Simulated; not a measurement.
# OCH3 on Zr(0001), fcc start, 2x2 cell: work function, bands and core levels, part 2 of 5

What would XPS and UPS show for OCH3 on Zr(0001), fcc start, 2x2 cell?

DFT, PBE, plane-wave PAW, default files, scalar-relativistic.

So far, work function, upper face (eV): step 2 (the clean face) 4.16.

## Step 3: Relaxation

System of this step: Zr16H3CO. The cell holds 21 atoms: 3 H, 1 C, 1 O and 16 Zr. Cell: a = 6.460 Å, b = 6.460 Å, c = 25.705 Å, α = 90.0°, β = 90.0°, γ = 60.0°. It derives from Zr. How the cell was made: adsorbate; added: OCH3; site: fcc; coverage 0.25 monolayer; cell: 2x2; on one face. Regions: ad, 5 atoms (3 H, 1 C and 1 O); L1, 4 atoms (4 Zr); L2, 4 atoms (4 Zr); L3, 4 atoms (4 Zr); rest, 4 atoms (4 Zr). Vacuum lies along c.

The cut or typed positions aren't at rest, and spectra shift with geometry, so the relaxation comes first. 8 atoms are held to stand for the bulk. A dipole correction cancels the field between unlike faces.

Input file input.yaml:

```yaml
crystal:
  lattice:
    - [6.46, 0.0, 0.0]
    - [3.23, 5.5945241084, 0.0]
    - [0.0, 0.0, 25.705]
  atoms:
    - { symbol: H, position: [0.329158982, 0.166666667, 0.708227971] }
    - { symbol: H, position: [0.011024779, 0.325750797, 0.708227971] }
    - { symbol: H, position: [0.167633235, 0.007582537, 0.708227971] }
    - { symbol: C, position: [0.167765147, 0.166666667, 0.693444855] }
    - { symbol: O, position: [0.169152264, 0.166666667, 0.638202684] }
    - { symbol: Zr, position: [0.0, 0.0, 0.593464307] }
    - { symbol: Zr, position: [0.5, 0.0, 0.593464307] }
    - { symbol: Zr, position: [0.0, 0.5, 0.593464307] }
    - { symbol: Zr, position: [0.5, 0.5, 0.593464307] }
    - { symbol: Zr, position: [0.833333333, 0.333333333, 0.492900214] }
    - { symbol: Zr, position: [0.333333333, 0.333333333, 0.492900214] }
    - { symbol: Zr, position: [0.833333333, 0.833333333, 0.492900214] }
    - { symbol: Zr, position: [0.333333333, 0.833333333, 0.492900214] }
    - { symbol: Zr, position: [0.0, 0.0, 0.392336121] }
    - { symbol: Zr, position: [0.5, 0.0, 0.392336121] }
    - { symbol: Zr, position: [0.0, 0.5, 0.392336121] }
    - { symbol: Zr, position: [0.5, 0.5, 0.392336121] }
    - { symbol: Zr, position: [0.833333333, 0.333333333, 0.291772029] }
    - { symbol: Zr, position: [0.333333333, 0.333333333, 0.291772029] }
    - { symbol: Zr, position: [0.833333333, 0.833333333, 0.291772029] }
    - { symbol: Zr, position: [0.333333333, 0.833333333, 0.291772029] }
kpoints:
  mp_grid: { grid: [6, 6, 1] }
scf:
  occupations: { method: fermi_dirac, width: 0.05 }
  n_extra_bands: 16
hamiltonian:
  xc: pbe
  pseudopotentials: { kind: paw }
output:
  forces: true
  write_potential: true
  volumetric_format: []
efield:
  axis: 3
  dipole_correction: true
relax:
  f_tol: 0.03
  max_steps: 45
  constraints: [{ sites: [13, 14, 15, 16, 17, 18, 19, 20] }]
```

Launch:

```
dft run input.yaml --threads 8 --pin off --max-ram 20480MiB --backend cpu --events-out ev --progress --plain --runs-dir out
```

Numbers of over 12 decimals in the logs are rounded to 6 here.

What it wrote:

```text
[...]
Crystal: 21 atoms, lattice volume = 928.995 Å³
Basis set: ecut = 420 eV, 18133 PW (Γ), exchange–correlation on 90×90×360 points (8 copies of the dense FFT grid, shifted against one another)
Bands: 119, of which v1, the nominal top of the filled ones, is band 103 counted from 1 (102 counted from 0)
Symmetry: 1 space group operations
[...]
k-points: 20 of 36 (time reversal used)
[...]
SCF iter   1: F=—  HF=-67802.436543 eV  |F-HF|=—  |Δ(HF+E_count)|=         —  Δρ=8.54e-3  dr2=3.16e1  ethr=1.77e-3  p=0.318 e·Å  D=6.19e-2 V/Å  ΔV_dip=-1.59 eV  dr2_dipole=1.98e1  V_vac-E_F(+/−)=2.69/4.29 eV  ⟨swp⟩=7.8  Hψ=10556  notcnv=0
[...]
SCF iter   7: F=-67802.096206 eV  HF=-67802.096211 eV  |F-HF|=4.30e-6  |Δ(HF+E_count)|=   1.67e-6  Δρ=1.76e-5  dr2=6.92e-6  ethr=1.10e-8  p=0.232 e·Å  D=4.52e-2 V/Å  ΔV_dip=-1.16 eV  dr2_dipole=6.19e-7  V_vac-E_F(+/−)=3.03/4.19 eV  ⟨swp⟩=13.9  Hψ=23912  notcnv=0
[...]
SCF 1 converged in 7 iterations: F = -67802.096206 eV  dr2 = 6.92e-6
[...]
relax step   1: F+E_penalty+E_count = -67802.09620625 eV  Δ(F+E_penalty+E_count) = +0.000e0 eV  max|allowed force component| = 9.612e-1 eV/Å  Δτ_max = 0.0000 Å  (7 SCF iters, dr2 threshold 2.25e-5 eV, accepted)
[...]
SCF iter   6: F=-67802.333046 eV  HF=-67802.333051 eV  |F-HF|=4.65e-6  |Δ(HF+E_count)|=   1.19e-5  Δρ=3.42e-5  dr2=1.95e-5  ethr=2.82e-8  p=0.243 e·Å  D=4.73e-2 V/Å  ΔV_dip=-1.22 eV  dr2_dipole=8.63e-7  V_vac-E_F(+/−)=2.99/4.21 eV  ⟨swp⟩=12.4  Hψ=23620  notcnv=0
[...]
SCF 2 converged in 6 iterations: F = -67802.333046 eV  dr2 = 1.95e-5
[...]
relax step   2: F+E_penalty+E_count = -67802.33304638 eV  Δ(F+E_penalty+E_count) = -2.368e-1 eV  max|allowed force component| = 5.084e-1 eV/Å  Δτ_max = 0.1949 Å  (6 SCF iters, dr2 threshold 5.77e-5 eV, accepted)
[...]
SCF iter   6: F=-67802.387897 eV  HF=-67802.387899 eV  |F-HF|=2.08e-6  |Δ(HF+E_count)|=   1.62e-5  Δρ=2.28e-5  dr2=7.99e-6  ethr=7.88e-9  p=0.236 e·Å  D=4.60e-2 V/Å  ΔV_dip=-1.18 eV  dr2_dipole=1.26e-8  V_vac-E_F(+/−)=3.02/4.20 eV  ⟨swp⟩=13.6  Hψ=24548  notcnv=0
[...]
SCF 3 converged in 6 iterations: F = -67802.387897 eV  dr2 = 7.99e-6
relax step   3: F+E_penalty+E_count = -67802.38789738 eV  Δ(F+E_penalty+E_count) = -5.485e-2 eV  max|allowed force component| = 2.384e-1 eV/Å  Δτ_max = 0.1077 Å  (6 SCF iters, dr2 threshold 1.62e-5 eV, accepted)
[... from here on, the SCF cycles and remarks between the steps are left out ...]
relax step   4: F+E_penalty+E_count = -67802.39179867 eV  Δ(F+E_penalty+E_count) = -3.901e-3 eV  max|allowed force component| = 1.759e-1 eV/Å  Δτ_max = 0.0593 Å  (5 SCF iters, dr2 threshold 1.25e-5 eV, accepted)
relax step   5: F+E_penalty+E_count = -67802.39347477 eV  Δ(F+E_penalty+E_count) = -1.676e-3 eV  max|allowed force component| = 1.430e-2 eV/Å  Δτ_max = 0.0578 Å  (4 SCF iters, dr2 threshold 6.80e-6 eV, accepted)
relax step   6: F+E_penalty+E_count = -67802.39347547 eV  Δ(F+E_penalty+E_count) = -7.011e-7 eV  max|allowed force component| = 1.456e-2 eV/Å  Δτ_max = 0.0000 Å  (4 SCF iters, accepted)
relax step   7: F+E_penalty+E_count = -67802.39161236 eV  Δ(F+E_penalty+E_count) = +1.863e-3 eV  max|allowed force component| = 2.813e-1 eV/Å  Δτ_max = 0.1322 Å  (7 SCF iters, rejected (line search))
relax step   8: F+E_penalty+E_count = -67802.39446315 eV  Δ(F+E_penalty+E_count) = -9.877e-4 eV  max|allowed force component| = 3.474e-2 eV/Å  Δτ_max = 0.0604 Å  (6 SCF iters, accepted)
relax step   9: F+E_penalty+E_count = -67802.39426185 eV  Δ(F+E_penalty+E_count) = +2.013e-4 eV  max|allowed force component| = 1.632e-1 eV/Å  Δτ_max = 0.0975 Å  (6 SCF iters, dr2 threshold 1.21e-6 eV, rejected (line search))
relax step  10: F+E_penalty+E_count = -67802.39400323 eV  Δ(F+E_penalty+E_count) = +4.599e-4 eV  max|allowed force component| = 9.142e-2 eV/Å  Δτ_max = 0.0488 Å  (6 SCF iters, rejected (line search))
relax step  11: F+E_penalty+E_count = -67802.39487840 eV  Δ(F+E_penalty+E_count) = -4.152e-4 eV  max|allowed force component| = 5.077e-3 eV/Å  Δτ_max = 0.0236 Å  (7 SCF iters, accepted)
relax step  12: F+E_penalty+E_count = -67802.39548186 eV  Δ(F+E_penalty+E_count) = -6.035e-4 eV  max|allowed force component| = 3.578e-2 eV/Å  Δτ_max = 0.0488 Å  (6 SCF iters, accepted)
relax step  13: F+E_penalty+E_count = -67802.39567737 eV  Δ(F+E_penalty+E_count) = -1.955e-4 eV  max|allowed force component| = 1.112e-1 eV/Å  Δτ_max = 0.0733 Å  (6 SCF iters, accepted)
relax step  14: F+E_penalty+E_count = -67802.39638624 eV  Δ(F+E_penalty+E_count) = -7.089e-4 eV  max|allowed force component| = 4.882e-2 eV/Å  Δτ_max = 0.0142 Å  (4 SCF iters, dr2 threshold 1.24e-5 eV, accepted)
relax step  15: F+E_penalty+E_count = -67802.39671423 eV  Δ(F+E_penalty+E_count) = -3.280e-4 eV  max|allowed force component| = 7.462e-3 eV/Å  Δτ_max = 0.0253 Å  (6 SCF iters, accepted)
SCF iter   1: F=—  HF=-67802.397841 eV  |F-HF|=—  |Δ(HF+E_count)|=         —  Δρ=1.68e-3  dr2=9.16e-3  ethr=4.92e-5  p=0.239 e·Å  D=4.66e-2 V/Å  ΔV_dip=-1.20 eV  dr2_dipole=3.61e-5  V_vac-E_F(+/−)=3.00/4.20 eV  ⟨swp⟩=3.0  Hψ=4095  notcnv=0
[...]
SCF iter   6: F=-67802.397003 eV  HF=-67802.397003 eV  |F-HF|=1.50e-9  |Δ(HF+E_count)|=   1.73e-9  Δρ=8.50e-7  dr2=1.39e-8  ethr=4.88e-11  p=0.239 e·Å  D=4.66e-2 V/Å  ΔV_dip=-1.20 eV  dr2_dipole=5.79e-9  V_vac-E_F(+/−)=3.00/4.20 eV  ⟨swp⟩=9.3  Hψ=18179  notcnv=0
[...]
SCF 16 converged in 6 iterations: F = -67802.397003 eV  dr2 = 1.39e-8
relax step  16: F+E_penalty+E_count = -67802.39700271 eV  Δ(F+E_penalty+E_count) = -2.885e-4 eV  max|allowed force component| = 1.475e-2 eV/Å  Δτ_max = 0.0467 Å  (6 SCF iters, accepted)
NSCF: frozen V_eff on 20 k-points
[...]
SCF converged after 6 iterations
Free energy (F): -67802.397003 eV
[...]
Internal energy: -67802.171634 eV  (E = F + TS)
E sigma→0 (E₀):  -67802.284318 eV
Entropy (-TS):   -0.225369 eV (-10.732 meV/atom)
Fermi energy:    3.844776 eV
Dipole field:    D = 0.046595 V/Å  (p = 0.239215 e·Å, saw-weighted, corrected)
Work function:   Φ+ = 3.0050 eV   Φ− = 4.2024 eV
[...]
--- Forces (eV/Å), atoms counted from 1 ---
  atom   1  H     -0.00701211     0.00138607    -0.00466484
  atom   2  H      0.00223499    -0.00714933    -0.00485991
  atom   3  H      0.00464917     0.00528457    -0.00452212
  atom   4  C      0.00018396     0.00040696     0.01474781
  atom   5  O     -0.00084030     0.00016678    -0.00183859
  atom   6  Zr    -0.00844838    -0.00534070     0.00053417
  atom   7  Zr     0.00950941    -0.00522386    -0.00028602
  atom   8  Zr     0.00007171     0.01047534     0.00024810
  atom   9  Zr    -0.00015186     0.00000017    -0.00295504
  atom  10  Zr    -0.00241765     0.00164677     0.00090741
  atom  11  Zr     0.00253151     0.00114053     0.00099609
  atom  12  Zr    -0.00029488     0.00003693     0.00087243
  atom  13  Zr    -0.00012183    -0.00281293     0.00098297
  atom  14  Zr     0.03210194     0.01751826    -0.54816895
  atom  15  Zr    -0.03129470     0.01906665    -0.54798066
  atom  16  Zr    -0.00078519    -0.03659921    -0.54810270
  atom  17  Zr     0.00001060     0.00000718    -0.50248245
  atom  18  Zr    -0.03613815     0.02123766     0.55364537
  atom  19  Zr     0.03649432     0.02069893     0.55371534
  atom  20  Zr     0.00005139    -0.00000407     0.48552816
  atom  21  Zr    -0.00033747    -0.04194139     0.55369206
  max |Σ_I F_I| component: 8.64e-6 eV/Å
--- Band table (eV; the first three rows and the last of 20) ---
  k-point 0: bands = [... 99 lower, 3.9211, 4.0908, 4.3608, 4.4522, 4.5113, 4.5113, 4.6532, 4.6533, ... 12 higher]
  k-point 1: bands = [... 99 lower, 3.9150, 4.0467, 4.1746, 4.2178, 4.2883, 4.3105, 4.4570, 4.4919, ... 12 higher]
  k-point 2: bands = [... 99 lower, 3.7233, 3.7999, 3.8650, 3.8978, 3.9484, 3.9713, 4.0833, 4.1696, ... 12 higher]
  k-point 19: bands = [... 99 lower, 3.4945, 3.5221, 3.5642, 3.6700, 3.7055, 3.8080, 3.8666, 3.9803, ... 12 higher]
--- Relaxed structure (16 steps of the walk, 13 accepted, 0 SCFs on fresh bases) ---
  F+E_penalty+E_count = -67802.39700271 eV   max|allowed force component| = 1.475e-2 eV/Å
  atoms:
    - { symbol: H, position: [0.351416, 0.087667, 0.712106] }
    - { symbol: H, position: [0.060888, 0.351432, 0.712098] }
    - { symbol: H, position: [0.087652, 0.060903, 0.712093] }
    - { symbol: C, position: [0.166663, 0.166665, 0.697768] }
    - { symbol: O, position: [0.166706, 0.166660, 0.641524] }
    - { symbol: Zr, position: [-0.00143442, -0.00159852, 0.592506] }
    - { symbol: Zr, position: [0.503040, -0.00143692, 0.592510] }
    - { symbol: Zr, position: [-0.00160008, 0.503030, 0.592507] }
    - { symbol: Zr, position: [0.500029, 0.499997, 0.587980] }
    - { symbol: Zr, position: [0.837440, 0.331194, 0.496504] }
    - { symbol: Zr, position: [0.331215, 0.331383, 0.496507] }
    - { symbol: Zr, position: [0.833350, 0.833330, 0.495526] }
    - { symbol: Zr, position: [0.331390, 0.837418, 0.496506] }
    - { symbol: Zr, position: [0.0, 0.0, 0.392336121] }
    - { symbol: Zr, position: [0.5, 0.0, 0.392336121] }
    - { symbol: Zr, position: [0.0, 0.5, 0.392336121] }
    - { symbol: Zr, position: [0.5, 0.5, 0.392336121] }
    - { symbol: Zr, position: [0.833333, 0.333333333, 0.291772029] }
    - { symbol: Zr, position: [0.333333, 0.333333333, 0.291772029] }
    - { symbol: Zr, position: [0.833333, 0.833333333, 0.291772029] }
    - { symbol: Zr, position: [0.333333, 0.833333333, 0.291772029] }
```

The job ended after 6.4 min (8 threads of Arm Neoverse V2, shared host; peak memory 4.6 GiB).

This run has no spin polarisation although its electron count is odd.

The steps of the relaxation:

```
step  energy less that of the first step (eV)  largest force component (eV/Å)
   1                                   0.0000                          0.9612
   2                                  -0.2368                          0.5084
   3                                  -0.2917                          0.2384
   4                                  -0.2956                          0.1759
   5                                  -0.2973                          0.0143
   6                                  -0.2973                          0.0146
   7                                  -0.2954                          0.2813
   8                                  -0.2983                          0.0347
   9                                  -0.2981                          0.1632
  10                                  -0.2978                          0.0914
  11                                  -0.2987                          0.0051
  12                                  -0.2993                          0.0358
  13                                  -0.2995                          0.1112
  14                                  -0.3002                          0.0488
  15                                  -0.3005                          0.0075
  16                                  -0.3008                          0.0147
```

Relaxation steps 7, 9, 10 were tried and not accepted.

The atoms that moved most (Å):

```csv
atom,dx,dy,dz,length
H1,-0.111,-0.442,0.100,0.467
H3,-0.344,0.298,0.099,0.466
H2,0.405,0.144,0.099,0.441
Zr9,0.000,0.000,-0.141,0.141
C4,-0.007,0.000,0.111,0.111
Zr11,-0.020,-0.011,0.093,0.095
Zr13,0.001,0.023,0.093,0.095
Zr10,0.020,-0.012,0.093,0.095
```

Final coordinates:

```cif
data_structure
_symmetry_space_group_name_H-M 'P 1'
_symmetry_Int_Tables_number 1
_cell_length_a 6.4600
_cell_length_b 6.4600
_cell_length_c 25.7050
_cell_angle_alpha 90.000
_cell_angle_beta 90.000
_cell_angle_gamma 60.000
_cell_volume 928.99
loop_
_atom_site_label
_atom_site_type_symbol
_atom_site_fract_x
_atom_site_fract_y
_atom_site_fract_z
_atom_site_occupancy
H1 H 0.35142 0.08767 0.71211 1
H2 H 0.06089 0.35143 0.71210 1
H3 H 0.08765 0.06090 0.71209 1
C4 C 0.16666 0.16667 0.69777 1
O5 O 0.16671 0.16666 0.64152 1
Zr6 Zr 0.99857 0.99840 0.59251 1
Zr7 Zr 0.50304 0.99856 0.59251 1
Zr8 Zr 0.99840 0.50303 0.59251 1
Zr9 Zr 0.50003 0.50000 0.58798 1
Zr10 Zr 0.83744 0.33119 0.49650 1
Zr11 Zr 0.33121 0.33138 0.49651 1
Zr12 Zr 0.83335 0.83333 0.49553 1
Zr13 Zr 0.33139 0.83742 0.49651 1
Zr14 Zr 0.00000 0.00000 0.39234 1
Zr15 Zr 0.50000 0.00000 0.39234 1
Zr16 Zr 0.00000 0.50000 0.39234 1
Zr17 Zr 0.50000 0.50000 0.39234 1
Zr18 Zr 0.83333 0.33333 0.29177 1
Zr19 Zr 0.33333 0.33333 0.29177 1
Zr20 Zr 0.83333 0.83333 0.29177 1
Zr21 Zr 0.33333 0.83333 0.29177 1
```

Numbers from this step:

| Item | Value |
| --- | --- |
| free energy | -67802.3970 eV |
| energy at zero smearing | -67802.2843 eV |
| smearing term TS | 0.2254 eV |
| Fermi energy | 3.845 eV |
| symmetry operations | 1 |
| work function, upper face | 3.004 eV |
| work function, lower face | 4.203 eV |

The relaxation ends 14 meV an atom lower, with a largest force component of 0.015 eV/Å on the free atoms. For the work function, upper face, step 2 gave 4.16 eV; this run, with 21 atoms, gives 3.00 eV (-28 %).

(Continued in part 3 of 5.)

[Logs are printed without paths, hosts, clocks, repeated set-up lines and the standing remarks that a program may print on its own settings, such as how far it seeks lower states.]

[Hosts, paths, dates, database ids (printed as entryN), source tags and the programs' standing remarks are cut or masked in the printed files.]

[Maps of the electrostatic potential energy from the program leave out the sawtooth potential of an applied field or a dipole correction, so their vacuum need not be flat; work functions include it.]
